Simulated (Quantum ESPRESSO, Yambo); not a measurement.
# HfS2 (1T monolayer): G0W0 in Yambo against the bands, part 2 of 2

Wanted: the cheapest bands that holds the gap of HfS2 (1T monolayer).

Yambo 5.3.0; PBE and many-body steps on it, plane waves. Known limits of the many-body steps: not at the basis limit; no spin-orbit coupling.

So far. Step 4 (102 bands): Against the run before, the gap moves by −0.059 eV.

### 5. 178 bands

Level of this step: G0W0 on PBE, plane waves, norm-conserving pseudopotentials (Yambo).

Contents of gw4.in:

```
HF_and_locXC
gw0
dyson
ppa
em1d
rim_cut
rim_w
RandQpts= 3000000
RandGvec= 100 RL
CUTGeo= "slab z"
RandGvecW= 9 RL
EXXRLvcs= 50 Ry
VXCRLvcs= 200 Ry
Chimod= "HARTREE"
% BndsRnXp
 1 | 178 |
%
NGsBlkXp= 6 Ry
% LongDrXp
 1 | 1 | 0 |
%
% GbndRnge
 1 | 178 |
%
DysSolver= "n"
ExtendOut
PPAPntXp= 27.21138 eV
% QPkrange
 1 | 1 | 11 | 14 |
 4 | 4 | 11 | 14 |
%
```

Run with:

```sh
> OMP_NUM_THREADS=2 mpirun -n 4 yambo -F gw4.in -J gw4 -C gw4 > gw4.log
```

What it wrote:

```text
 Yambo, version 5.3.0

 [02] CORE Variables Setup
 =========================

  [... cell, symmetries and grids as in the set-up ...]

  [02.05] Energies & Occupations
  ==============================

  [X] === General ===
  [X] Electronic Temperature                        :  0.000000  0.000000 [eV K]
  [X] Bosonic    Temperature                        :  0.000000  0.000000 [eV K]
  [X] Finite Temperature mode                       : no
  [X] El. density                                   :  0.12974E+24 [cm-3]
[...]
QP @ state[ 1 ] b range                          :  11  14
  QP @ state[ 2 ] K range                          :   4   4
  QP @ state[ 2 ] b range                          :  11  14
  GF energies kind                                 : Perdew, Burke & Ernzerhof(X)+Perdew, Burke & Ernzerhof(C)
  GF WF`s kind                                     : Perdew, Burke & Ernzerhof(X)+Perdew, Burke & Ernzerhof(C)
  Xs energies kind                                 : Perdew, Burke & Ernzerhof(X)+Perdew, Burke & Ernzerhof(C)
  Xs WF`s kind                                     : Perdew, Burke & Ernzerhof(X)+Perdew, Burke & Ernzerhof(C)

 [14] Game Over & Game summary
```

This step gave:

- G0W0 gap on the points computed: 2.933 eV
- starting gap on the mesh: 1.346 eV
- k of the valence top: 0, 0, 0
- k of the conduction bottom: 0, -0.5, 0
- least direct G0W0 gap on the computed points: 3.907 eV

Against the run before, the gap moves by −0.040 eV.

### 6. 268 bands

gw5.in, as its differences from gw4.in of step 5:

```diff
@@ -15,3 +15,3 @@
 % BndsRnXp
- 1 | 178 |
+ 1 | 268 |
 %
@@ -22,3 +22,3 @@
 % GbndRnge
- 1 | 178 |
+ 1 | 268 |
 %
```

Run with:

```sh
> OMP_NUM_THREADS=2 mpirun -n 4 yambo -F gw5.in -J gw5 -C gw5 > gw5.log
```

What it wrote:

```text
 Yambo, version 5.3.0

 [02] CORE Variables Setup
 =========================

  [... cell, symmetries and grids as in the set-up ...]

  [02.05] Energies & Occupations
  ==============================

  [X] === General ===
  [X] Electronic Temperature                        :  0.000000  0.000000 [eV K]
  [X] Bosonic    Temperature                        :  0.000000  0.000000 [eV K]
  [X] Finite Temperature mode                       : no
  [X] El. density                                   :  0.12974E+24 [cm-3]
[...]
QP @ state[ 1 ] b range                          :  11  14
  QP @ state[ 2 ] K range                          :   4   4
  QP @ state[ 2 ] b range                          :  11  14
  GF energies kind                                 : Perdew, Burke & Ernzerhof(X)+Perdew, Burke & Ernzerhof(C)
  GF WF`s kind                                     : Perdew, Burke & Ernzerhof(X)+Perdew, Burke & Ernzerhof(C)
  Xs energies kind                                 : Perdew, Burke & Ernzerhof(X)+Perdew, Burke & Ernzerhof(C)
  Xs WF`s kind                                     : Perdew, Burke & Ernzerhof(X)+Perdew, Burke & Ernzerhof(C)

 [14] Game Over & Game summary
```

Numbers from this step:

| Item | Value |
| --- | --- |
| G0W0 gap on the points computed | 2.904 eV |
| starting gap on the mesh | 1.346 eV |
| k of the valence top | 0, 0, 0 |
| k of the conduction bottom | 0, -0.5, 0 |
| least direct G0W0 gap on the computed points | 3.857 eV |

Against the run before, the gap moves by −0.029 eV.

### 7. 370 bands

gw6.in, as its differences from gw5.in of step 6:

```diff
@@ -15,3 +15,3 @@
 % BndsRnXp
- 1 | 268 |
+ 1 | 370 |
 %
@@ -22,3 +22,3 @@
 % GbndRnge
- 1 | 268 |
+ 1 | 370 |
 %
```

Run with:

```sh
> OMP_NUM_THREADS=2 mpirun -n 4 yambo -F gw6.in -J gw6 -C gw6 > gw6.log
```

What it wrote:

```text
 Yambo, version 5.3.0

 [02] CORE Variables Setup
 =========================

  [... cell, symmetries and grids as in the set-up ...]

  [02.05] Energies & Occupations
  ==============================

  [X] === General ===
  [X] Electronic Temperature                        :  0.000000  0.000000 [eV K]
  [X] Bosonic    Temperature                        :  0.000000  0.000000 [eV K]
  [X] Finite Temperature mode                       : no
  [X] El. density                                   :  0.12974E+24 [cm-3]
[...]
QP @ state[ 1 ] b range                          :  11  14
  QP @ state[ 2 ] K range                          :   4   4
  QP @ state[ 2 ] b range                          :  11  14
  GF energies kind                                 : Perdew, Burke & Ernzerhof(X)+Perdew, Burke & Ernzerhof(C)
  GF WF`s kind                                     : Perdew, Burke & Ernzerhof(X)+Perdew, Burke & Ernzerhof(C)
  Xs energies kind                                 : Perdew, Burke & Ernzerhof(X)+Perdew, Burke & Ernzerhof(C)
  Xs WF`s kind                                     : Perdew, Burke & Ernzerhof(X)+Perdew, Burke & Ernzerhof(C)

 [14] Game Over & Game summary
```

This step gave:

```
G0W0 gap on the points computed              : 2.886 eV
starting gap on the mesh                     : 1.346 eV
k of the valence top                         : 0, 0, 0
k of the conduction bottom                   : 0, -0.5, 0
least direct G0W0 gap on the computed points : 3.830 eV
```

Against the run before, the gap moves by −0.018 eV.

### 8. The runs together

```csv
run,mesh,bands,screening cutoff (eV),DFT gap (eV),gap on the mesh (eV),direct (eV)
32 bands,6×6×1,32,81.6,1.346,2.976,3.980
56 bands,6×6×1,56,81.6,1.346,3.031,4.062
102 bands,6×6×1,102,81.6,1.346,2.972,3.980
178 bands,6×6×1,178,81.6,1.346,2.933,3.907
268 bands,6×6×1,268,81.6,1.346,2.904,3.857
370 bands,6×6×1,370,81.6,1.346,2.886,3.830
```

### 9. What came out

```yaml
32_bands: 2.976 eV
56_bands: 3.031 eV
102_bands: 2.972 eV
178_bands: 2.933 eV
268_bands: 2.904 eV
370_bands: 2.886 eV
known_limits: not at the basis limit; no spin-orbit coupling
```

**Reading.** The setting moved: bands. From 32 bands to 370 bands the gap moves by −0.09 eV, not steadily: it passes through 3.03 eV. The last step still moves it by −0.018 eV. Bands and screening cutoff are coupled, so a series along one setting does not show full convergence. Bands and cutoff are finite, so the gap is not at the basis limit. The miss can reach some tenths of an eV and take either sign; the mesh is an error of its own. In the G0W0 runs levels were corrected at 2 k points alone, so a gap called «on the mesh» is the least over those, and an edge elsewhere would be missed. The many-body steps are scalar-relativistic: spin-orbit coupling is not in them.

[Paths, hosts, dates, memory and timing lines, banners, echoed tables and standing remarks are left out of the program output.]

[Logs are printed without paths, hosts, clocks, repeated set-up lines and the standing remarks that a program may print on its own settings, such as how far it seeks lower states.]

[Runs of the session that timed out or met a known fault of the program may be left out.]

[Hosts, paths, dates, database ids (printed as entryN), source tags and the programs' standing remarks are cut or masked in the printed files.]

[This study's Quantum ESPRESSO runs used version 7.5.]
